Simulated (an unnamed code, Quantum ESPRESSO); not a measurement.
# honeycomb PAs, layer by layer, part 6 of 7

What does each added layer of honeycomb PAs bring in screening, and what does it do to the gap?

Quantum ESPRESSO 7.5; plane-wave DFT, PBEsol, GBRV ultrasoft pseudopotentials; geometry by the unnamed code with PAW datasets.

So far. Step 13 (Electrostatic potential, 2 layers): The slope in the vacuum is 0.100 eV/Å for an applied 0.10 V/Å, as it should be. Step 14 (Bands along a path, 2 layers: no field): Along this path the valence top lies at Γ and the conduction bottom between Γ and M.

## 16. Geometry from the unnamed code, 3 layers

Level of this step: plane-wave DFT, PBE-D3(BJ), unnamed-code PAW (unnamed code).

System of this step: honeycomb PAs, 3 layers, AA' stacking. The cell holds 6 atoms: 3 As and 3 P. Cell: a = 3.440 Å, b = 3.440 Å, c = 27.560 Å, α = 90.0°, β = 90.0°, γ = 120.0°. It derives from PAs. Vacuum lies along c.

Input file input.yaml:

```yaml
crystal:
  lattice:
    - [3.44, 0.0, 0.0]
    - [-1.72, 2.979127389, 0.0]
    - [0.0, 0.0, 27.56]
  atoms:
    - { symbol: As, position: [0.6666666667, 0.3333333333, 0.3084179971] }
    - { symbol: P, position: [0.3333333333, 0.6666666667, 0.3563134978] }
    - { symbol: As, position: [0.3333333333, 0.6666666667, 0.4760522496] }
    - { symbol: P, position: [0.6666666667, 0.3333333333, 0.5239477504] }
    - { symbol: As, position: [0.6666666667, 0.3333333333, 0.6436865022] }
    - { symbol: P, position: [0.3333333333, 0.6666666667, 0.6915820029] }
kpoints:
  mp_grid: { grid: [12, 12, 1] }
hamiltonian:
  xc: pbe
  dispersion: d3bj
scf:
  occupations: { method: fermi_dirac, width: 0.05 }
  convergence: { dr2_threshold: 1.0e-08 }
efield:
  axis: 3
  dipole_correction: true
  ramp_position: 0.97
  ramp_width: 0.04
relax:
  f_tol: 0.01
  cell: { fix: [c, alpha, beta] }
output:
  write_potential: true
  write_density: true
  volumetric_format: npy
```

Launch:

```sh
> dft run input.yaml --threads 4 --pin off --max-ram 8192MiB --backend cpu --events-out ev --progress --plain --runs-dir out
```

Numbers of over 12 decimals in the logs are rounded to 6 here.

Output:

```text
[...]
Crystal: 6 atoms, lattice volume = 282.440 Å³
Basis set: ecut = 420 eV, 5505 PW (Γ), exchange–correlation on 48×48×384 points (8 copies of the dense FFT grid, shifted against one another)
Bands: 36, of which v1, the nominal top of the filled ones, is band 30 counted from 1 (29 counted from 0)
Symmetry: 6 space group operations
[...]
k-points: 19 of 144 (time reversal used)
[...]
SCF iter   1: F=—  HF=-16836.499539 eV  |F-HF|=—  |Δ(HF+E_count)|=         —  Δρ=1.74e-3  dr2=9.90e-2  ethr=1.77e-3  p=-0.008 e·Å  D=-5.44e-3 V/Å  ΔV_dip=0.15 eV  dr2_dipole=6.62e-2  V_vac-E_F(+/−)=4.56/4.41 eV  ⟨swp⟩=9.7  Hψ=3385  notcnv=0
[...]
SCF iter  11: F=-16836.483988 eV  HF=-16836.483988 eV  |F-HF|=4.77e-10  |Δ(HF+E_count)|=   2.44e-9  Δρ=1.73e-7  dr2=5.79e-10  ethr=1.67e-11  p=-0.062 e·Å  D=-3.99e-2 V/Å  ΔV_dip=1.10 eV  dr2_dipole=2.37e-11  V_vac-E_F(+/−)=5.17/4.07 eV  ⟨swp⟩=8.8  Hψ=3985  notcnv=0
SCF 1 converged in 11 iterations: F = -16836.483988 eV  dr2 = 5.79e-10
[...]
relax step   1: F+E_penalty+E_count = -16836.48398831 eV  Δ(F+E_penalty+E_count) = +0.000e0 eV  max|allowed force component| = 2.835e-1 eV/Å  Δτ_max = 0.0000 Å  P = +0.331 GPa  Ω = 282.440 Å³  fix = [c, alpha, beta]  reactions: c +1.415 GPa  (11 SCF iters, accepted)
Crystal: 6 atoms, lattice volume = 282.803 Å³
Basis set: ecut = 420 eV, 5529 PW (Γ), exchange–correlation on 48×48×384 points (8 copies of the dense FFT grid, shifted against one another)
[...]
SCF iter  11: F=-16836.576611 eV  HF=-16836.576611 eV  |F-HF|=1.46e-11  |Δ(HF+E_count)|=   2.88e-9  Δρ=2.35e-7  dr2=3.23e-10  ethr=1.67e-11  p=-0.073 e·Å  D=-4.70e-2 V/Å  ΔV_dip=1.30 eV  dr2_dipole=3.11e-11  V_vac-E_F(+/−)=5.37/4.07 eV  ⟨swp⟩=8.9  Hψ=4169  notcnv=0
SCF 2 converged in 11 iterations: F = -16836.576611 eV  dr2 = 3.23e-10
relax step   2: F+E_penalty+E_count = -16836.57661062 eV  Δ(F+E_penalty+E_count) = -9.262e-2 eV  max|allowed force component| = 1.825e-1 eV/Å  Δτ_max = 0.1964 Å  P = +0.210 GPa  Ω = 282.803 Å³  energy of the carried Pulay correction = -2.146e-5 eV  fix = [c, alpha, beta]  reactions: c +1.165 GPa  (11 SCF iters, accepted)
Crystal: 6 atoms, lattice volume = 279.117 Å³
Basis set: ecut = 420 eV, 5445 PW (Γ), exchange–correlation on 48×48×384 points (8 copies of the dense FFT grid, shifted against one another)
[...]
SCF iter  10: F=-16836.623792 eV  HF=-16836.623792 eV  |F-HF|=6.09e-9  |Δ(HF+E_count)|=   1.89e-8  Δρ=1.00e-6  dr2=3.30e-9  ethr=1.67e-11  p=-0.078 e·Å  D=-5.05e-2 V/Å  ΔV_dip=1.39 eV  dr2_dipole=1.56e-14  V_vac-E_F(+/−)=5.49/4.10 eV  ⟨swp⟩=8.8  Hψ=4805  notcnv=0
SCF 3 converged in 10 iterations: F = -16836.623792 eV  dr2 = 3.30e-9
relax step   3: F+E_penalty+E_count = -16836.62379237 eV  Δ(F+E_penalty+E_count) = -4.718e-2 eV  max|allowed force component| = 8.625e-2 eV/Å  Δτ_max = 0.1941 Å  P = +0.135 GPa  Ω = 279.117 Å³  energy of the carried Pulay correction = +1.977e-4 eV  fix = [c, alpha, beta]  reactions: c +0.343 GPa  (10 SCF iters, accepted)
[...]
relax step   4: F+E_penalty+E_count = -16836.62679365 eV  Δ(F+E_penalty+E_count) = -3.001e-3 eV  max|allowed force component| = 1.142e-1 eV/Å  Δτ_max = 0.1948 Å  P = +0.119 GPa  Ω = 278.338 Å³  energy of the carried Pulay correction = +2.444e-4 eV  fix = [c, alpha, beta]  reactions: c +0.126 GPa  (10 SCF iters, accepted)
[...]
relax step   5: F+E_penalty+E_count = -16836.63789280 eV  Δ(F+E_penalty+E_count) = -1.110e-2 eV  max|allowed force component| = 1.897e-2 eV/Å  Δτ_max = 0.0991 Å  P = +0.051 GPa  Ω = 278.920 Å³  energy of the carried Pulay correction = +2.095e-4 eV  fix = [c, alpha, beta]  reactions: c +0.071 GPa  (10 SCF iters, accepted)
[...]
relax step   6: F+E_penalty+E_count = -16836.63833964 eV  Δ(F+E_penalty+E_count) = -4.468e-4 eV  max|allowed force component| = 1.562e-2 eV/Å  Δτ_max = 0.0314 Å  P = -0.008 GPa  Ω = 279.142 Å³  energy of the carried Pulay correction = +1.963e-4 eV  fix = [c, alpha, beta]  reactions: c -0.008 GPa  (8 SCF iters, accepted)
[...]
relax step   7: F+E_penalty+E_count = -16836.63840338 eV  Δ(F+E_penalty+E_count) = -6.374e-5 eV  max|allowed force component| = 1.465e-3 eV/Å  Δτ_max = 0.0150 Å  P = +0.001 GPa  Ω = 279.082 Å³  energy of the carried Pulay correction = +1.998e-4 eV  fix = [c, alpha, beta]  reactions: c -0.006 GPa  (8 SCF iters, accepted)
[...]
SCF iter   3: F=-16836.638234 eV  HF=-16836.638234 eV  |F-HF|=4.10e-9  |Δ(HF+E_count)|=   1.25e-8  Δρ=8.99e-7  dr2=3.18e-9  ethr=1.01e-11  p=-0.080 e·Å  D=-5.19e-2 V/Å  ΔV_dip=1.43 eV  dr2_dipole=1.09e-9  V_vac-E_F(+/−)=5.55/4.12 eV  ⟨swp⟩=8.5  Hψ=4169  notcnv=0
SCF 8 converged in 3 iterations: F = -16836.638234 eV  dr2 = 3.18e-9
relax step   8: F+E_penalty+E_count = -16836.63823390 eV  Δ(F+E_penalty+E_count) = +1.695e-4 eV  max|allowed force component| = 1.490e-3 eV/Å  Δτ_max = 0.0000 Å  P = +0.000 GPa  Ω = 279.082 Å³  fix = [c, alpha, beta]  reactions: c -0.007 GPa  stress off target by 3.74e-3 GPa on what of the cell is left free  SCF on the basis re-selected at this cell (its energy is not comparable with the rows above)  (3 SCF iters)
[...]
SCF converged after 3 iterations
Free energy (F): -16836.638234 eV
[...]
Internal energy: -16836.638152 eV  (E = F + TS)
E sigma→0 (E₀):  -16836.638193 eV
Entropy (-TS):   -0.000082 eV (-0.014 meV/atom)
Fermi energy:    1.235345 eV
Dipole field:    D = -0.051866 V/Å  (p = -0.079994 e·Å, saw-weighted, corrected)
Work function:   Φ+ = 5.5510 eV   Φ− = 4.1215 eV
[...]
--- Forces (eV/Å), atoms counted from 1 ---
  atom   1  As    -0.00000000     0.00000000    -0.00095065
  atom   2  P      0.00000000     0.00000000     0.00148830
  atom   3  As     0.00000000     0.00000000     0.00048211
  atom   4  P     -0.00000000     0.00000000    -0.00130899
  atom   5  As    -0.00000000     0.00000000     0.00048163
  atom   6  P      0.00000000     0.00000000    -0.00020337
  max |Σ_I F_I| component: 1.10e-5 eV/Å
--- Stress (GPa, compression-positive) ---
        0.003738      -0.000000       0.000000
       -0.000000       0.003738      -0.000000
        0.000000      -0.000000      -0.006972
  P = ⅓ Tr σ = 0.0002 GPa (0.002 kbar)
--- Band table (eV; the first three rows and the last of 19) ---
  k-point 0: bands = [... 26 lower, 0.3553, 0.6694, 0.8348, 0.8348, 2.7746, 3.3133, 3.6715, 3.6715, ... 2 higher]
  k-point 1: bands = [... 26 lower, -0.0485, 0.1241, 0.6037, 0.7229, 3.1069, 3.5905, 3.8551, 3.9270, ... 2 higher]
  k-point 2: bands = [... 26 lower, -0.3818, -0.0112, 0.0978, 0.8015, 2.5022, 2.9844, 3.4712, 4.4245, ... 2 higher]
  k-point 18: bands = [... 26 lower, -1.7199, -1.5102, -1.0794, -1.0282, 1.8241, 2.3337, 2.8891, 4.6304, ... 2 higher]
--- Relaxed structure (7 steps of the walk, 7 accepted, 1 SCFs on fresh bases) ---
[...]
cell:  # Å, volume = 279.0825 Å³
    - [3.419490, 0.0, 0]
    - [-1.709745, 2.961365, 0]
    - [0, 0, 27.56]
  atoms:
    - { symbol: As, position: [0.666667, 0.333333, 0.287198] }
    - { symbol: P, position: [0.333333, 0.666667, 0.335272] }
    - { symbol: As, position: [0.333333, 0.666667, 0.475995] }
    - { symbol: P, position: [0.666667, 0.333333, 0.524083] }
    - { symbol: As, position: [0.666667, 0.333333, 0.664676] }
    - { symbol: P, position: [0.333333, 0.666667, 0.712776] }
```

It took 43 s on 4 threads of Intel Xeon Platinum 8488C (Sapphire Rapids), shared host; peak memory 0.79 GiB; 2.7 min of CPU time.

Step by step:

```csv
step,energy less that of the first step (eV),largest force component (eV/Å),pressure (GPa),volume (Å³)
1,0.0000,0.2835,0.33,282.44
2,-0.0926,0.1825,0.21,282.80
3,-0.1398,0.0863,0.14,279.12
4,-0.1428,0.1142,0.12,278.34
5,-0.1539,0.0190,0.05,278.92
6,-0.1544,0.0156,-0.01,279.14
7,-0.1544,0.0015,0.00,279.08
8*,-0.1542,0.0015,0.00,279.08
```

Relaxation steps marked * repeat the geometry before them on a plane-wave basis chosen anew for their cell, so energy and pressure can jump there.

Forces are held to the 6 operations that the run works with; a distortion that breaks them can't arise in this run.

```csv
cell as run,before,after,change
a (Å),3.440,3.419,-0.6 %
b (Å),3.440,3.419,-0.6 %
```

The atoms that moved most (Å, along periodic axes as changes of fractional coordinates times the final cell, across vacuum about the mean position):

```csv
atom,dx,dy,dz,length
As1,0.000,0.000,-0.585,0.585
P6,0.000,0.000,0.584,0.584
P2,0.000,0.000,-0.580,0.580
As5,0.000,0.000,0.578,0.578
```

Final coordinates:

```xyz
6
Lattice="3.4195 0.0000 0.0000 -1.7097 2.9614 0.0000 0.0000 0.0000 27.5600" Properties=species:S:1:pos:R:3
As    1.7097    0.9871    7.9152
P     0.0000    1.9742    9.2401
As    0.0000    1.9742   13.1184
P     1.7097    0.9871   14.4437
As    1.7097    0.9871   18.3185
P     0.0000    1.9742   19.6441
```

Read from the output:

* free energy: -16836.6382 eV
* Fermi energy: 1.235 eV
* gap by band count: 0.7424 eV
* dipole along the normal: -0.07999 e·Å
* vacuum level at the upper face over a Fermi level inside the gap: 5.551 eV
* vacuum level at the lower face over a Fermi level inside the gap: 4.122 eV

## 17. SCF with pw.x, 3 layers: no field

Level of this step: plane-wave DFT, PBEsol, GBRV ultrasoft pseudopotentials (Quantum ESPRESSO 7.5).

Input file n3.f0.in:

```
&control
  prefix = 'n3.f0'
  outdir = './out'
  pseudo_dir = './pseudo'
  calculation = 'scf'
  tprnfor = .true.
  tefield = .true.
  dipfield = .true.
/
&system
  ibrav = 0
  nat = 6
  ntyp = 2
  ecutwfc = 40
  ecutrho = 200
  occupations = 'smearing'
  smearing = 'fd'
  degauss = 0.004
  edir = 3
  emaxpos = 0.97
  eopreg = 0.04
  eamp = 0.0
  nbnd = 19
/
&electrons
  conv_thr = 1e-09
  mixing_beta = 0.4
  electron_maxstep = 120
  mixing_mode = 'plain'
/
ATOMIC_SPECIES
  As  74.9216  as_pbesol_v1.uspp.F.UPF
  P   30.9738  p_pbesol_v1.5.uspp.F.UPF
CELL_PARAMETERS angstrom
  3.41949003675367 0.00000000000000 0.00000000000000
  -1.70974501837684 2.96136523981646 0.00000000000000
  0.00000000000000 0.00000000000000 27.56000000000000
ATOMIC_POSITIONS crystal
  As  0.666666666667 0.333333333333 0.287197963229
  P   0.333333333333 0.666666666667 0.335271660825
  As  0.333333333333 0.666666666667 0.475995153475
  P   0.666666666667 0.333333333333 0.524083176407
  As  0.666666666667 0.333333333333 0.664675646939
  P   0.333333333333 0.666666666667 0.712776399125
K_POINTS automatic
  12 12 1 0 0 0
```

Launch:

```sh
> OMP_NUM_THREADS=1 mpirun -n 4 pw.x -nk 4 -in n3.f0.in > n3.f0.out
```

Output:

```text
[banner, memory and clock lines left out]
Program PWSCF v.7.5 starts
[...]
number of electrons       =        30.00
     number of Kohn-Sham states=           19
     kinetic-energy cutoff     =      40.0000  Ry
     charge density cutoff     =     200.0000  Ry
[...]
number of k points=    74  Fermi-Dirac smearing, width (Ry)=  0.0040
[...]
Dense  grid:    90265 G-vectors     FFT dimensions: (  30,  30, 240)
[...]
negative rho (up, down):  1.010E-04 0.000E+00
[...]
Starting wfcs are   24 randomized atomic wfcs
[...]
negative rho (up, down):  1.459E-04 0.000E+00
[...]
estimated scf accuracy    <       0.11713054 Ry
[...]
negative rho (up, down):  1.909E-04 0.000E+00
[...]
estimated scf accuracy    <      14.00734247 Ry
[...]
negative rho (up, down):  2.072E-04 0.000E+00
[...]
estimated scf accuracy    <       0.04265315 Ry
[...]
negative rho (up, down):  2.114E-04 0.000E+00
[...]
estimated scf accuracy    <       0.03582417 Ry
[...]
negative rho (up, down):  2.174E-04 0.000E+00
[...]
estimated scf accuracy    <       0.02251644 Ry
[...]
negative rho (up, down):  2.210E-04 0.000E+00
[...]
estimated scf accuracy    <       0.01040881 Ry
[...]
negative rho (up, down):  2.228E-04 0.000E+00
[...]
estimated scf accuracy    <       0.00570836 Ry
[...]
negative rho (up, down):  2.241E-04 0.000E+00
[...]
estimated scf accuracy    <       0.00449230 Ry
[...]
negative rho (up, down):  2.250E-04 0.000E+00
[...]
estimated scf accuracy    <       0.00391375 Ry
[...]
negative rho (up, down):  2.255E-04 0.000E+00
[...]
estimated scf accuracy    <       0.00362391 Ry
[...]
negative rho (up, down):  2.257E-04 0.000E+00
[...]
estimated scf accuracy    <       0.00351580 Ry
[...]
negative rho (up, down):  2.258E-04 0.000E+00
[...]
estimated scf accuracy    <       0.00293949 Ry
[...]
negative rho (up, down):  2.259E-04 0.000E+00
[...]
estimated scf accuracy    <       0.00234191 Ry
[...]
negative rho (up, down):  2.267E-04 0.000E+00
[...]
estimated scf accuracy    <       0.00177797 Ry
[...]
negative rho (up, down):  2.268E-04 0.000E+00
[...]
estimated scf accuracy    <       0.00118682 Ry
[...]
negative rho (up, down):  2.265E-04 0.000E+00
[...]
estimated scf accuracy    <       0.00155554 Ry
[...]
negative rho (up, down):  2.268E-04 0.000E+00
[...]
estimated scf accuracy    <       0.00118066 Ry
[...]
negative rho (up, down):  2.264E-04 0.000E+00
[...]
estimated scf accuracy    <       0.00146916 Ry
[...]
negative rho (up, down):  2.257E-04 0.000E+00
[...]
estimated scf accuracy    <       0.00097457 Ry
[...]
negative rho (up, down):  2.260E-04 0.000E+00
[...]
estimated scf accuracy    <       0.00005410 Ry
[...]
negative rho (up, down):  2.263E-04 0.000E+00
[...]
estimated scf accuracy    <       0.00000650 Ry
[...]
negative rho (up, down):  2.262E-04 0.000E+00
[...]
estimated scf accuracy    <       0.00000665 Ry
[...]
negative rho (up, down):  2.263E-04 0.000E+00
[...]
estimated scf accuracy    <       0.00000083 Ry
[...]
negative rho (up, down):  2.264E-04 0.000E+00
[...]
estimated scf accuracy    <       0.00000008 Ry
[...]
negative rho (up, down):  2.264E-04 0.000E+00
[...]
estimated scf accuracy    <       0.00000020 Ry
[...]
negative rho (up, down):  2.264E-04 0.000E+00
[...]
Total length         49.9976 bohr
[...]
estimated scf accuracy    <       0.00000001 Ry
[...]
negative rho (up, down):  2.264E-04 0.000E+00
[...]
Computed dipole along edir(3) :
        Dipole               -0.1376 Ry au,         -0.3497 Debye
        Dipole field         -0.0009 Ry au,
        Potential amp.        0.0918 Ry
        Total length         49.9976 bohr
[...]
the Fermi energy is     0.4137 ev
!    total energy              =    -166.32314366 Ry
     estimated scf accuracy    <          7.5E-10 Ry
     smearing contrib. (-TS)   =      -0.00001390 Ry
     internal energy E=F+TS    =    -166.32312976 Ry
[...]
one-electron contribution =    -567.04262834 Ry
     hartree contribution      =     291.39781733 Ry
     xc contribution           =    -111.15787269 Ry
     ewald contribution        =     220.47942766 Ry
     electric field correction =       0.00012628 Ry
     convergence has been achieved in  27 iterations
     negative rho (up, down):  2.264E-04 0.000E+00
[...]
Total force =     0.006731     Total SCF correction =     0.000077
[...]
```

Numbers from this step:

| Item | Value |
| --- | --- |
| free energy | -2262.9417 eV |
| energy at zero smearing | -2262.9416 eV |
| Fermi energy | 0.4137 eV |
| dipole along the normal | -0.07281 e·Å |
| valence top, on the run's zero | 0.01474 eV |
| conduction bottom, on the run's zero | 0.7404 eV |
| gap by band count | 0.7257 eV |

## 18. Electrostatic potential, 3 layers

Input file n3.f0.pot.in:

```
&inputpp
  prefix = 'n3.f0'
  outdir = './out'
  filplot = 'n3.f0.pot.dat'
  plot_num = 11
/
```

Launch:

```sh
> OMP_NUM_THREADS=1 mpirun -n 4 pp.x -in n3.f0.pot.in > n3.f0.pot.out
```

Numbers from this step:

* slope of the potential above: 3.03e-4 eV/Å
* upper vacuum line continued to the top atoms, over the valence top: 5.949 eV
* slope of the potential below: 1.22e-5 eV/Å
* lower vacuum line continued to the bottom atoms, over the valence top: 4.650 eV
* vacuum level at the upper face over the valence top of the mesh: 5.951 eV
* vacuum level at the lower face over the valence top of the mesh: 4.650 eV

## 19. SCF with pw.x, 3 layers: field 0.1 V/Å

n3.f1.in, as its differences from the input of step 17:

```diff
@@ -1,3 +1,3 @@
 &control
-  prefix = 'n3.f0'
+  prefix = 'n3.f1'
   outdir = './out'
@@ -21,3 +21,3 @@
   eopreg = 0.04
-  eamp = 0.0
+  eamp = 0.00194469
   nbnd = 19
@@ -29,2 +29,3 @@
   mixing_mode = 'plain'
+  startingpot = 'file'
 /
```

Launch:

```sh
> cp -r out/n3.f0.save out/n3.f1.save
> OMP_NUM_THREADS=1 mpirun -n 4 pw.x -nk 4 -in n3.f1.in > n3.f1.out
```

Output:

```text
[banner, memory and clock lines left out]
Program PWSCF v.7.5 starts
[...]
number of electrons       =        30.00
     number of Kohn-Sham states=           19
     kinetic-energy cutoff     =      40.0000  Ry
     charge density cutoff     =     200.0000  Ry
[...]
number of k points=    74  Fermi-Dirac smearing, width (Ry)=  0.0040
[...]
Dense  grid:    90265 G-vectors     FFT dimensions: (  30,  30, 240)
[...]
The initial density is read from file :
[...]
negative rho (up, down):  2.264E-04 0.000E+00
[...]
Starting wfcs are   24 randomized atomic wfcs
[...]
negative rho (up, down):  2.248E-04 0.000E+00
[...]
estimated scf accuracy    <       0.17165029 Ry
[...]
negative rho (up, down):  1.957E-04 0.000E+00
[...]
estimated scf accuracy    <     189.93208605 Ry
[...]
negative rho (up, down):  1.951E-04 0.000E+00
[...]
estimated scf accuracy    <       0.01354110 Ry
[...]
negative rho (up, down):  1.953E-04 0.000E+00
[...]
estimated scf accuracy    <       0.01024185 Ry
[...]
negative rho (up, down):  1.970E-04 0.000E+00
[...]
estimated scf accuracy    <       0.00735163 Ry
[...]
negative rho (up, down):  1.999E-04 0.000E+00
[...]
estimated scf accuracy    <       0.00532828 Ry
[...]
negative rho (up, down):  2.042E-04 0.000E+00
[...]
estimated scf accuracy    <       0.00356643 Ry
[...]
negative rho (up, down):  2.120E-04 0.000E+00
[...]
estimated scf accuracy    <       0.00225315 Ry
[...]
negative rho (up, down):  2.131E-04 0.000E+00
[...]
estimated scf accuracy    <       0.00102029 Ry
[...]
negative rho (up, down):  2.172E-04 0.000E+00
[...]
estimated scf accuracy    <       0.00081128 Ry
[...]
negative rho (up, down):  2.259E-04 0.000E+00
[...]
estimated scf accuracy    <       0.00048001 Ry
[...]
negative rho (up, down):  2.261E-04 0.000E+00
[...]
estimated scf accuracy    <       0.00014856 Ry
[...]
negative rho (up, down):  2.257E-04 0.000E+00
[...]
estimated scf accuracy    <       0.00013707 Ry
[...]
negative rho (up, down):  2.258E-04 0.000E+00
[...]
estimated scf accuracy    <       0.00024487 Ry
[...]
negative rho (up, down):  2.260E-04 0.000E+00
[...]
estimated scf accuracy    <       0.00004653 Ry
[...]
negative rho (up, down):  2.263E-04 0.000E+00
[...]
estimated scf accuracy    <       0.00003934 Ry
[...]
negative rho (up, down):  2.262E-04 0.000E+00
[...]
estimated scf accuracy    <       0.00001869 Ry
[...]
negative rho (up, down):  2.260E-04 0.000E+00
[...]
estimated scf accuracy    <       0.00001006 Ry
[...]
negative rho (up, down):  2.259E-04 0.000E+00
[...]
estimated scf accuracy    <       0.00000026 Ry
[...]
negative rho (up, down):  2.257E-04 0.000E+00
[...]
estimated scf accuracy    <       0.00000002 Ry
[...]
negative rho (up, down):  2.257E-04 0.000E+00
[...]
estimated scf accuracy    <       0.00000004 Ry
[...]
negative rho (up, down):  2.256E-04 0.000E+00
[...]
estimated scf accuracy    <       0.00000002 Ry
[...]
negative rho (up, down):  2.256E-04 0.000E+00
[...]
estimated scf accuracy    <          7.0E-09 Ry
[...]
negative rho (up, down):  2.256E-04 0.000E+00
[...]
estimated scf accuracy    <          4.4E-09 Ry
[...]
negative rho (up, down):  2.256E-04 0.000E+00
[...]
Computed dipole along edir(3) :
        Dipole               -0.0082 Ry au,         -0.0209 Debye
        Dipole field         -0.0001 Ry au,
        E field amplitude [Ha a.u.]:  1.9447E-03
        Potential amp.        0.1999 Ry
        Total length         49.9976 bohr
[...]
the Fermi energy is     0.4161 ev
!    total energy              =    -166.32285908 Ry
     estimated scf accuracy    <          1.5E-11 Ry
     smearing contrib. (-TS)   =      -0.00004807 Ry
     internal energy E=F+TS    =    -166.32281100 Ry
[...]
one-electron contribution =    -567.03479178 Ry
     hartree contribution      =     291.38988263 Ry
     xc contribution           =    -111.15736196 Ry
     ewald contribution        =     220.47942766 Ry
     electric field correction =       0.00003245 Ry
     convergence has been achieved in  25 iterations
     negative rho (up, down):  2.256E-04 0.000E+00
[...]
Total force =     0.006825     Total SCF correction =     0.000010
[...]
```

Read from the output:

* free energy: -2262.9378 eV
* energy at zero smearing: -2262.9375 eV
* Fermi energy: 0.4161 eV
* dipole along the normal: -0.004351 e·Å
* valence top, on the run's zero: 0.1051 eV
* conduction bottom, on the run's zero: 0.6643 eV
* gap by band count: 0.5592 eV

[end of part 6 of 7]

[Logs are printed without paths, hosts, clocks, repeated set-up lines and the standing remarks that a program may print on its own settings, such as how far it seeks lower states.]

[Hosts, paths, dates, database ids (printed as entryN), source tags and the programs' standing remarks are cut or masked in the printed files.]

[Maps of the electrostatic potential energy from the unnamed code leave out the sawtooth potential of an applied field or a dipole correction, so their vacuum need not be flat; planar profiles and work functions include it.]
